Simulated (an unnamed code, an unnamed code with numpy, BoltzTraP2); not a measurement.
# SnO2 (invented, CdI2 type): band edges, effective masses and transport, part 3 of 3

Aim: where do the bands of SnO2 (invented, CdI2 type) have their extrema, how heavy are electrons and holes, and what Seebeck coefficient follows?

unnamed code; DFT LDA, scalar-relativistic, plane waves, PAW.

So far, gap on the ground-state mesh (eV): step 2 (a first look on a coarse mesh) 1.31; step 3 (rough relaxation) 1.98; step 4 (relaxation) 1.96; step 5 (tight relaxation) 1.95; step 9 (effective masses) 1.95.

## Step 10: Boltzmann transport at constant relaxation time

Boltzmann transport with one relaxation time: doping only moves the chemical potential, and τ drops out of the Seebeck and Hall coefficients.

This step: DFT LDA, scalar-relativistic, plane waves, PAW (unnamed code with numpy post-processing).

Numbers from this step:

* hole density-of-states mass at 300 K: 12.5 m_e, all valleys
* electron density-of-states mass at 300 K: 0.279 m_e, all valleys; rough where light
* gap used: 1.951 eV

Rigid bands, constant relaxation time; rows that the mesh does not resolve are left out; y agrees with x. Transport, by row, the first 40 of 45 rows:

| T (K) | doping (cm^-3, + holes) | mu - E_VBM (eV) | S x (uV/K) | S z (uV/K) | sigma/tau x (1/(Ω m s)) | sigma/tau z (1/(Ω m s)) | kappa_e/tau x (W/(m K s)) | kappa_e/tau z (W/(m K s)) | S² sigma/tau x (W/(m K² s)) | S² sigma/tau z (W/(m K² s)) | R_H, B along z (cm³/C) | Lorenz number (1e-8 V²/K²) | conductivity mass (m_e) | minority/majority carriers | mean S with tau ~ 1/DOS (uV/K) |
| --- | --- | --- | --- | --- | --- | --- | --- | --- | --- | --- | --- | --- | --- | --- | --- |
| 300 | -1.00e21 | 2.914 | -12.9 | -9 | 6.82e19 | 3.85e19 | 5.13e14 | 2.83e14 | 1.14e10 | 3.14e9 | -0.00632 | 2.5 | 0.484 | 1.20e-49 | -2.4 |
| 300 | -3.00e20 | 2.451 | -20.3 | -19.5 | 2.58e19 | 1.67e19 | 1.86e14 | 1.19e14 | 1.07e10 | 6.32e9 | -0.0208 | 2.4 | 0.371 | 2.40e-41 | -7.2 |
| 300 | -1.00e20 | 2.21 | -41.4 | -39.3 | 9.63e18 | 6.71e18 | 6.89e13 | 4.71e13 | 1.65e10 | 1.04e10 | -0.0626 | 2.37 | 0.325 | 8.20e-37 | -22.1 |
| 300 | -3.00e18 | 1.953 | -239.4 | -237.5 | 3.24e17 | 2.41e17 | 1.87e12 | 1.36e12 | 1.85e10 | 1.36e10 | -2.08 | 1.91 | 0.286 | 5.60e-31 | -198 |
| 300 | -1.00e18 | 1.92 | -329.7 | -327.8 | 1.08e17 | 8.07e16 | 6.12e11 | 4.47e11 | 1.18e10 | 8.67e9 | -6.25 | 1.87 | 0.284 | 6.10e-30 | -285.2 |
| 300 | -1.00e17 | 1.858 | -526.1 | -524.1 | 1.09e16 | 8.10e15 | 6.07e10 | 4.44e10 | 3.01e9 | 2.22e9 | -62.5 | 1.85 | 0.284 | 6.60e-28 | -480.2 |
| 300 | 1.00e17 | 0.2406 | 1044 | 994.5 | 4.50e14 | 1.95e15 | 3.23e9 | 1.11e10 | 4.90e8 | 1.93e9 | 30.1 | 2.05 | 2.97 | 6.70e-28 | 943.3 |
| 300 | 1.00e18 | 0.1811 | 845.2 | 796.1 | 4.50e15 | 1.95e16 | 3.23e10 | 1.11e11 | 3.21e9 | 1.23e10 | 3.02 | 2.05 | 2.97 | 6.70e-30 | 744.9 |
| 300 | 3.00e18 | 0.1527 | 750.6 | 701.5 | 1.35e16 | 5.84e16 | 9.69e10 | 3.32e11 | 7.60e9 | 2.87e10 | 1.01 | 2.05 | 2.97 | 7.40e-31 | 650.3 |
| 300 | 1.00e19 | 0.1215 | 646.9 | 597.8 | 4.50e16 | 1.94e17 | 3.23e11 | 1.11e12 | 1.88e10 | 6.95e10 | 0.302 | 2.05 | 2.97 | 6.70e-32 | 546.6 |
| 300 | 3.00e19 | 0.0929 | 552.5 | 503.4 | 1.35e17 | 5.83e17 | 9.69e11 | 3.32e12 | 4.13e10 | 1.48e11 | 0.101 | 2.06 | 2.97 | 7.40e-33 | 452.1 |
| 300 | 1.00e20 | 0.0611 | 449.7 | 400.6 | 4.52e17 | 1.94e18 | 3.23e12 | 1.11e13 | 9.14e10 | 3.10e11 | 0.0307 | 2.06 | 2.98 | 6.50e-34 | 348.9 |
| 300 | 3.00e20 | 0.0309 | 357.7 | 308.6 | 1.37e18 | 5.73e18 | 9.73e12 | 3.34e13 | 1.75e11 | 5.46e11 | 0.0106 | 2.08 | 2.99 | 6.70e-35 | 256.1 |
| 300 | 1.00e21 | -0.0062 | 262.2 | 214.6 | 4.72e18 | 1.84e19 | 3.24e13 | 1.11e14 | 3.25e11 | 8.46e11 | 0.00357 | 2.11 | 3.04 | 4.80e-36 | 160.1 |
| 600 | -1.00e21 | 2.91 | -23.2 | -18.1 | 6.87e19 | 3.83e19 | 9.99e14 | 5.52e14 | 3.70e10 | 1.25e10 | -0.00626 | 2.42 | 0.481 | 1.20e-24 | -4 |
| 600 | -3.00e20 | 2.446 | -43.6 | -39.4 | 2.56e19 | 1.64e19 | 3.62e14 | 2.31e14 | 4.86e10 | 2.56e10 | -0.0208 | 2.36 | 0.375 | 3.20e-20 | -17.7 |
| 600 | -1.00e20 | 2.201 | -81.2 | -77 | 9.52e18 | 6.55e18 | 1.27e14 | 8.59e13 | 6.27e10 | 3.89e10 | -0.0625 | 2.21 | 0.33 | 1.10e-17 | -46.8 |
| 600 | -3.00e19 | 2.05 | -149.3 | -145.3 | 3.03e18 | 2.16e18 | 3.69e13 | 2.57e13 | 6.75e10 | 4.56e10 | -0.209 | 2.02 | 0.309 | 6.70e-16 | -111.5 |
| 600 | -1.00e19 | 1.963 | -230.3 | -226.3 | 1.03e18 | 7.46e17 | 1.19e13 | 8.38e12 | 5.47e10 | 3.82e10 | -0.626 | 1.91 | 0.301 | 1.10e-14 | -187.9 |
| 600 | -3.00e18 | 1.89 | -328.6 | -324.7 | 3.12e17 | 2.27e17 | 3.52e12 | 2.48e12 | 3.37e10 | 2.39e10 | -2.09 | 1.87 | 0.298 | 1.50e-13 | -283.8 |
| 600 | -1.00e18 | 1.83 | -421.7 | -417.8 | 1.04e17 | 7.59e16 | 1.17e12 | 8.23e11 | 1.85e10 | 1.32e10 | -6.26 | 1.85 | 0.297 | 1.40e-12 | -375.9 |
| 600 | -1.00e17 | 1.709 | -619.3 | -615.5 | 1.04e16 | 7.60e15 | 1.17e11 | 8.21e10 | 4.00e9 | 2.88e9 | -62.6 | 1.84 | 0.297 | 1.40e-10 | -573.2 |
| 600 | 1.00e17 | 0.538 | 1125 | 1093 | 5.20e14 | 1.59e15 | 4.49e9 | 1.45e10 | 6.57e8 | 1.90e9 | 44.5 | 1.49 | 3.22 | 1.50e-10 | 1058 |
| 600 | 1.00e18 | 0.4189 | 926.1 | 894.6 | 5.20e15 | 1.59e16 | 4.49e10 | 1.45e11 | 4.46e9 | 1.27e10 | 4.45 | 1.49 | 3.22 | 1.50e-12 | 859.9 |
| 600 | 3.00e18 | 0.3621 | 831.5 | 800 | 1.56e16 | 4.77e16 | 1.35e11 | 4.35e11 | 1.08e10 | 3.05e10 | 1.48 | 1.49 | 3.22 | 1.60e-13 | 765.2 |
| 600 | 1.00e19 | 0.2998 | 727.7 | 696.3 | 5.20e16 | 1.59e17 | 4.49e11 | 1.45e12 | 2.75e10 | 7.70e10 | 0.445 | 1.49 | 3.22 | 1.50e-14 | 661.5 |
| 600 | 3.00e19 | 0.2429 | 633.1 | 601.7 | 1.56e17 | 4.76e17 | 1.35e12 | 4.35e12 | 6.25e10 | 1.72e11 | 0.148 | 1.49 | 3.22 | 1.60e-15 | 567 |
| 600 | 1.00e20 | 0.1803 | 529.4 | 498.2 | 5.20e17 | 1.59e18 | 4.49e12 | 1.45e13 | 1.46e11 | 3.94e11 | 0.0446 | 1.49 | 3.22 | 1.40e-16 | 463.8 |
| 600 | 3.00e20 | 0.1224 | 434.8 | 404.2 | 1.56e18 | 4.74e18 | 1.34e13 | 4.33e13 | 2.96e11 | 7.74e11 | 0.0149 | 1.49 | 3.22 | 1.60e-17 | 370.7 |
| 600 | 1.00e21 | 0.0566 | 331.4 | 302.8 | 5.26e18 | 1.56e19 | 4.47e13 | 1.42e14 | 5.78e11 | 1.43e12 | 0.00454 | 1.48 | 3.24 | 1.30e-18 | 272.4 |
| 900 | -3.00e20 | 2.436 | -64.9 | -58.8 | 2.53e19 | 1.62e19 | 5.19e14 | 3.25e14 | 1.06e11 | 5.58e10 | -0.0209 | 2.27 | 0.38 | 4.60e-13 | -28.5 |
| 900 | -1.00e20 | 2.184 | -115.6 | -109.9 | 9.33e18 | 6.35e18 | 1.77e14 | 1.17e14 | 1.25e11 | 7.66e10 | -0.0627 | 2.09 | 0.338 | 3.60e-11 | -71.8 |
| 900 | -3.00e19 | 2.016 | -196 | -190.4 | 2.94e18 | 2.06e18 | 5.19e13 | 3.50e13 | 1.13e11 | 7.48e10 | -0.209 | 1.94 | 0.319 | 1.00e-9 | -149.8 |
| 900 | -1.00e19 | 1.907 | -282.5 | -277.1 | 9.97e17 | 7.07e17 | 1.70e13 | 1.15e13 | 7.96e10 | 5.43e10 | -0.627 | 1.87 | 0.313 | 1.30e-8 | -234.4 |
| 900 | -3.00e18 | 1.806 | -383.2 | -377.8 | 3.01e17 | 2.14e17 | 5.07e12 | 3.44e12 | 4.42e10 | 3.06e10 | -2.09 | 1.85 | 0.311 | 1.60e-7 | -334.1 |
| 900 | -1.00e18 | 1.718 | -477 | -471.6 | 1.00e17 | 7.16e16 | 1.69e12 | 1.15e12 | 2.29e10 | 1.59e10 | -6.27 | 1.84 | 0.31 | 1.50e-6 | -427.5 |
| 900 | -1.00e17 | 1.538 | -675 | -669.5 | 1.01e16 | 7.18e15 | 1.69e11 | 1.16e11 | 4.58e9 | 3.22e9 | -62.7 | 1.85 | 0.31 | 1.50e-4 | -625.4 |
| 900 | 1.00e17 | 0.8541 | 1142 | 1130 | 5.19e14 | 1.42e15 | 1.43e10 | 2.18e10 | 6.78e8 | 1.81e9 | 42.3 | 2.28 | 3.44 | 1.50e-4 | - |
| 900 | 1.00e18 | 0.6755 | 951.1 | 934 | 5.18e15 | 1.42e16 | 5.44e10 | 1.56e11 | 4.68e9 | 1.24e10 | 4.6 | 1.2 | 3.45 | 1.50e-6 | 915.1 |
| 900 | 3.00e18 | 0.5903 | 856.5 | 839.3 | 1.55e16 | 4.25e16 | 1.61e11 | 4.65e11 | 1.14e10 | 2.99e10 | 1.53 | 1.19 | 3.45 | 1.60e-7 | 828.6 |

Mean of the diagonal. Seebeck coefficient against p-type doping:

| p-type doping (cm^-3) | 300 K (μV/K) | 600 K (μV/K) | 900 K (μV/K) |
| --- | --- | --- | --- |
| 1.0e17 | 1027 | 1114 | 1138 |
| 1.0e18 | 829 | 916 | 945 |
| 3.0e18 | 734 | 821 | 851 |
| 1.0e19 | 630 | 717 | 747 |
| 3.0e19 | 536 | 623 | 652 |
| 1.0e20 | 433 | 519 | 549 |
| 3.0e20 | 341 | 425 | 454 |
| 1.0e21 | 246 | 322 | 350 |

Table of density of states by energy, zero at the valence-band maximum; read off at these points:

| energy (eV) | density of states (states/eV/cell) |
| --- | --- |
| -1.50 | 1.94 |
| -1.40 | 1.59 |
| -1.30 | 1.37 |
| -1.20 | 1.54 |
| -1.10 | 1.66 |
| -1.00 | 1.88 |
| -0.90 | 3.56 |
| -0.80 | 3.93 |
| -0.70 | 4.99 |
| -0.68 | 5 |
| -0.60 | 3.29 |
| -0.50 | 2.69 |
| -0.40 | 3.01 |
| -0.30 | 4.40 |
| -0.20 | 5.23 |
| -0.12 | 6.07 |
| -0.10 | 5.51 |
| 0.00 | 0.612 |
| 0.10 | 0 |
| 0.20 | 0 |
| 0.30 | 0 |
| 0.40 | 0 |
| 0.50 | 0 |
| 0.60 | 0 |
| 0.70 | 0 |
| 0.80 | 0 |
| 0.90 | 0 |
| 1.00 | 0 |
| 1.10 | 0 |
| 1.20 | 0 |
| 1.30 | 0 |
| 1.40 | 0 |
| 1.50 | 0 |
| 1.60 | 0 |
| 1.70 | 0 |
| 1.80 | 0 |
| 1.90 | 0 |
| 2.00 | 0.007 |
| 2.10 | 0.008 |
| 2.20 | 0.019 |
| 2.30 | 0.0240 |
| 2.40 | 0.0360 |
| 2.50 | 0.034 |
| 2.60 | 0.042 |
| 2.70 | 0.041 |
| 2.80 | 0.0780 |
| 2.90 | 0.0580 |
| 3.00 | 0.088 |
| 3.10 | 0.103 |
| 3.20 | 0.103 |
| 3.30 | 0.125 |
| 3.40 | 0.141 |

Settings: bands on 18×18×10 points, 1870 star functions (5 a point), sums on 96×96×55; no shift of the gap.

The thermal density-of-states mass of electrons, 0.28 mₑ, agrees with 0.28 mₑ from the curvature and the valley count.

## Step 11: The same bands in BoltzTraP2

BoltzTraP2 reads the same dense bands, as an independent check.

This step: DFT LDA, scalar-relativistic, plane waves, PAW; rigid bands, constant relaxation time (BoltzTraP2 26.3.1).

Started as:

```console
btp2 -vv -n 2 interpolate -m 5 -e -0.2 -E 0.2 boltztrap.boltztrap
btp2 -vv -n 2 integrate interpolation.bt2 300:1000:300
```

Numbers of over 12 decimals in the logs are rounded to 6 here.

Output:

```text
[... loader messages cut ...]
INFO    │ successfully loaded a VASP calculation
INFO    │ Fermi energy: 0.304024
INFO    │ Number of independent second-order linear response tensors: 2
INFO    │ Nvalence (before BANDANA) = 26.0
INFO    │ BANDANA output
INFO    │ 7 0.010217 0.144228 True
INFO    │ 8 0.087386 0.214510 True
INFO    │ 9 0.114611 0.214510 True
INFO    │ 10 0.149296 0.232470 True
INFO    │ 11 0.221814 0.266045 True
INFO    │ 12 0.233620 0.268144 True
INFO    │ 13 0.339901 0.505101 True
INFO    │ 14 0.473066 0.644444 True
INFO    │ Nvalence (after BANDANA chops off low and high lying bands) = 12.0
INFO    │ there are 330 irreducible k points in the input
INFO    │ 1650 irreducible k points have been requested
INFO    │ 12 unique rotations
INFO    │ 19800 total k points in the sphere
INFO    │ 1766 irreducible k points have been generated
INFO    │ the interpolation took 0.277 s
INFO    │ about to save the results to <dir>
INFO    │ saving the results took 0.0652 s
INFO    │ successfully loaded a BT2 calculation
INFO    │ Fermi energy: 0.304024
INFO    │ sucessfully loaded interpolation.bt2
INFO    │ rebuilding the bands took 0.268 s
INFO    │ computing the DOS took 0.146 s
INFO    │ smoothing the DOS took 0.000645 s
INFO    │ Temperatures: [300. 600. 900.]
INFO    │ Fermi level from DFT: 0.304024
INFO    │ Refined Fermi level: 0.303857
INFO    │ Intrinsic chemical potential for each T: [0.30385687 0.30385687 0.30385687]
INFO    │ Chemical potentials: [0.03669181 0.03716677 0.03764173 ... 0.61519322 0.61566818 0.61614314]
INFO    │ computing the FD moments took 0.401 s
INFO    │ trace output file: interpolation.trace
INFO    │ conductivity/seebeck output file: interpolation.condtens
INFO    │ Hall coefficient output file: interpolation.halltens
INFO    │ JSON output file: interpolation.btj
```

Run time: 4.6 s. Hardware: 2 threads of Arm Neoverse V2, shared host; peak memory 0.36 GiB; 4.9 s of CPU time.

Resolved: 1.6 or more steps of the interpolation mesh to the thermal or Fermi wavevector, and some 400 points in the thermal shell; interpolated between the rows of .condtens and .halltens to the stated doping; y agrees with x. Transport, by row:

| T (K) | doping (cm^-3, + holes) | mu - E_VBM (eV) | S x (uV/K) | S z (uV/K) | sigma/tau x (1/(Ω m s)) | sigma/tau z (1/(Ω m s)) | kappa_e/tau x (W/(m K s)) | kappa_e/tau z (W/(m K s)) | R_H xyz, B along z (cm³/C) | resolved by the mesh |
| --- | --- | --- | --- | --- | --- | --- | --- | --- | --- | --- |
| 300 | -1.00e21 | 2.917 | -36 | -9 | 6.35e19 | 3.36e19 | 5.08e14 | 3.09e14 | -0.00676 | no |
| 300 | -3.00e20 | 2.457 | -60.6 | -32.6 | 2.77e19 | 1.73e19 | 1.67e14 | 1.21e14 | -0.0192 | no |
| 300 | -1.00e20 | 2.215 | -81.5 | -70.2 | 8.87e18 | 6.88e18 | 7.12e13 | 4.29e13 | -0.0673 | no |
| 300 | -3.00e19 | 2.073 | -109.3 | -101.3 | 3.10e18 | 2.25e18 | 1.93e13 | 1.49e13 | -0.208 | no |
| 300 | -1.00e19 | 2.001 | -136.6 | -146 | 1.04e18 | 7.72e17 | 7.10e12 | 4.71e12 | -0.645 | no |
| 300 | -1.00e18 | 1.919 | -340.2 | -331.9 | 1.01e17 | 7.59e16 | 4.63e11 | 4.10e11 | -6.7 | no |
| 300 | 1.00e18 | 0.1808 | 845.5 | 792.1 | 4.49e15 | 1.99e16 | 3.21e10 | 1.14e11 | 3.12 | yes |
| 300 | 1.00e19 | 0.1212 | 647.5 | 594 | 4.49e16 | 1.99e17 | 3.24e11 | 1.15e12 | 0.312 | yes |
| 300 | 3.00e19 | 0.0926 | 553.2 | 499.7 | 1.35e17 | 5.95e17 | 9.74e11 | 3.46e12 | 0.105 | yes |
| 300 | 1.00e20 | 0.0608 | 450.5 | 397.1 | 4.51e17 | 1.97e18 | 3.25e12 | 1.15e13 | 0.0318 | yes |
| 300 | 3.00e20 | 0.0306 | 358.7 | 305.8 | 1.37e18 | 5.82e18 | 9.75e12 | 3.45e13 | 0.011 | yes |
| 300 | 1.00e21 | -0.0066 | 263.6 | 213.4 | 4.71e18 | 1.85e19 | 3.23e13 | 1.13e14 | 0.0037 | yes |
| 600 | -1.00e21 | 2.911 | -31.1 | -17.4 | 6.70e19 | 3.74e19 | 1.02e15 | 5.71e14 | -0.0064 | no |
| 600 | -3.00e20 | 2.447 | -51.2 | -41.5 | 2.61e19 | 1.67e19 | 3.48e14 | 2.29e14 | -0.0204 | no |
| 600 | -1.00e20 | 2.202 | -86.1 | -79.5 | 9.53e18 | 6.58e18 | 1.26e14 | 8.50e13 | -0.0623 | no |
| 600 | -3.00e19 | 2.051 | -151.2 | -145.5 | 3.04e18 | 2.18e18 | 3.62e13 | 2.54e13 | -0.208 | no |
| 600 | -1.00e19 | 1.964 | -231.5 | -227.2 | 1.02e18 | 7.44e17 | 1.20e13 | 8.37e12 | -0.634 | no |
| 600 | -1.00e18 | 1.83 | -423.2 | -419.1 | 1.02e17 | 7.49e16 | 1.16e12 | 8.16e11 | -6.4 | no |
| 600 | 1.00e18 | 0.4186 | 926 | 893.7 | 5.20e15 | 1.60e16 | 4.40e10 | 1.45e11 | 4.47 | yes |
| 600 | 1.00e19 | 0.2996 | 727.8 | 695.5 | 5.20e16 | 1.60e17 | 4.45e11 | 1.46e12 | 0.447 | yes |
| 600 | 3.00e19 | 0.2426 | 633.2 | 600.9 | 1.56e17 | 4.79e17 | 1.34e12 | 4.39e12 | 0.149 | yes |
| 600 | 1.00e20 | 0.18 | 529.5 | 497.4 | 5.21e17 | 1.59e18 | 4.47e12 | 1.46e13 | 0.0448 | yes |
| 600 | 3.00e20 | 0.1222 | 435 | 403.5 | 1.57e18 | 4.76e18 | 1.34e13 | 4.36e13 | 0.015 | yes |
| 600 | 1.00e21 | 0.0563 | 331.5 | 302.3 | 5.27e18 | 1.56e19 | 4.45e13 | 1.43e14 | 0.00455 | yes |
| 900 | -1.00e21 | 2.903 | -36.9 | -26.9 | 6.77e19 | 3.77e19 | 1.49e15 | 8.07e14 | -0.00632 | yes |
| 900 | -3.00e20 | 2.436 | -66.2 | -59.6 | 2.54e19 | 1.62e19 | 5.13e14 | 3.24e14 | -0.0207 | no |
| 900 | -1.00e20 | 2.185 | -116.4 | -110.1 | 9.37e18 | 6.36e18 | 1.76e14 | 1.17e14 | -0.0624 | no |
| 900 | -3.00e19 | 2.018 | -197 | -190.3 | 2.94e18 | 2.07e18 | 5.18e13 | 3.51e13 | -0.209 | no |
| 900 | -1.00e19 | 1.909 | -283.7 | -277.3 | 9.93e17 | 7.08e17 | 1.70e13 | 1.15e13 | -0.63 | no |
| 900 | -1.00e18 | 1.719 | -478.3 | -472.1 | 9.97e16 | 7.15e16 | 1.68e12 | 1.14e12 | -6.32 | no |
| 900 | 1.00e18 | 0.6753 | 950.6 | 933.6 | 5.18e15 | 1.42e16 | 5.21e10 | 1.55e11 | 4.6 | yes |
| 900 | 1.00e19 | 0.4966 | 752.7 | 735.3 | 5.18e16 | 1.42e17 | 5.33e11 | 1.56e12 | 0.46 | yes |
| 900 | 3.00e19 | 0.4113 | 658.1 | 640.6 | 1.56e17 | 4.25e17 | 1.60e12 | 4.67e12 | 0.153 | yes |
| 900 | 1.00e20 | 0.3177 | 554.3 | 537 | 5.19e17 | 1.42e18 | 5.35e12 | 1.56e13 | 0.046 | yes |
| 900 | 3.00e20 | 0.2316 | 459.5 | 442.5 | 1.56e18 | 4.24e18 | 1.61e13 | 4.66e13 | 0.0154 | yes |
| 900 | 1.00e21 | 0.1351 | 355.3 | 339.4 | 5.19e18 | 1.40e19 | 5.38e13 | 1.55e14 | 0.00462 | yes |

Where its mesh resolves the carriers it lies within 2 µV/K of the own sums, in the mean over directions.

## Step 12: What came out

- gap: 1.951 eV, indirect
- valence-band maximum: k = (0.08, 0.1, 0)
- conduction-band minimum: Γ
- electron masses (mₑ): 0.251, 0.251, 0.329
- hole masses (mₑ): 1.17, 4.03, 28.5
- hole valleys: 12
- Seebeck coefficient at 300 K, p-type 1e19 cm⁻³ (x, y, z): 647, 647, 598 µV/K

**Reading.** SnO2 (invented, CdI2 type) has an indirect gap of 1.95 eV at this level, from k = (0.08, 0.1, 0) to Γ, with conductivity masses of 0.27 mₑ (from the curvature) for electrons and 2.6 mₑ for holes. At 1e20 cm⁻³ and 300 K the power factor over τ is larger for holes, by a factor of 11; equal relaxation times are assumed, which favours heavy bands. BoltzTraP2 and the finer own interpolation differ by 0 µV/K in the median over 18 shared points, 1 at most. Between 1e17 and 1e18 cm⁻³ the Seebeck coefficient of holes falls by 198 µV/K, the (k/e) ln 10 = 198 µV/K a decade of a non-degenerate gas. Semilocal functionals usually give gaps that are too small, and light masses that are too light along with them. Spin–orbit coupling is left out, which can shift and split bands of the heavier elements. The structure was built on a prototype and is not known to exist; its stability against other structures was not tested. A valley off the symmetry points is so flat that its masses mean little at room temperature. Heavy hole masses rest on level differences of a few meV, which the changing plane-wave count disturbs at this cutoff; they can be off by a quarter.

[Launcher and loader lines and one remark on files are left out of these logs.]

[Logs are printed without paths, hosts, clocks, repeated set-up lines and the standing remarks that a program may print on its own settings, such as how far it seeks lower states.]

[Hosts, paths, dates, database ids (printed as entryN), source tags and the programs' standing remarks are cut or masked in the printed files.]
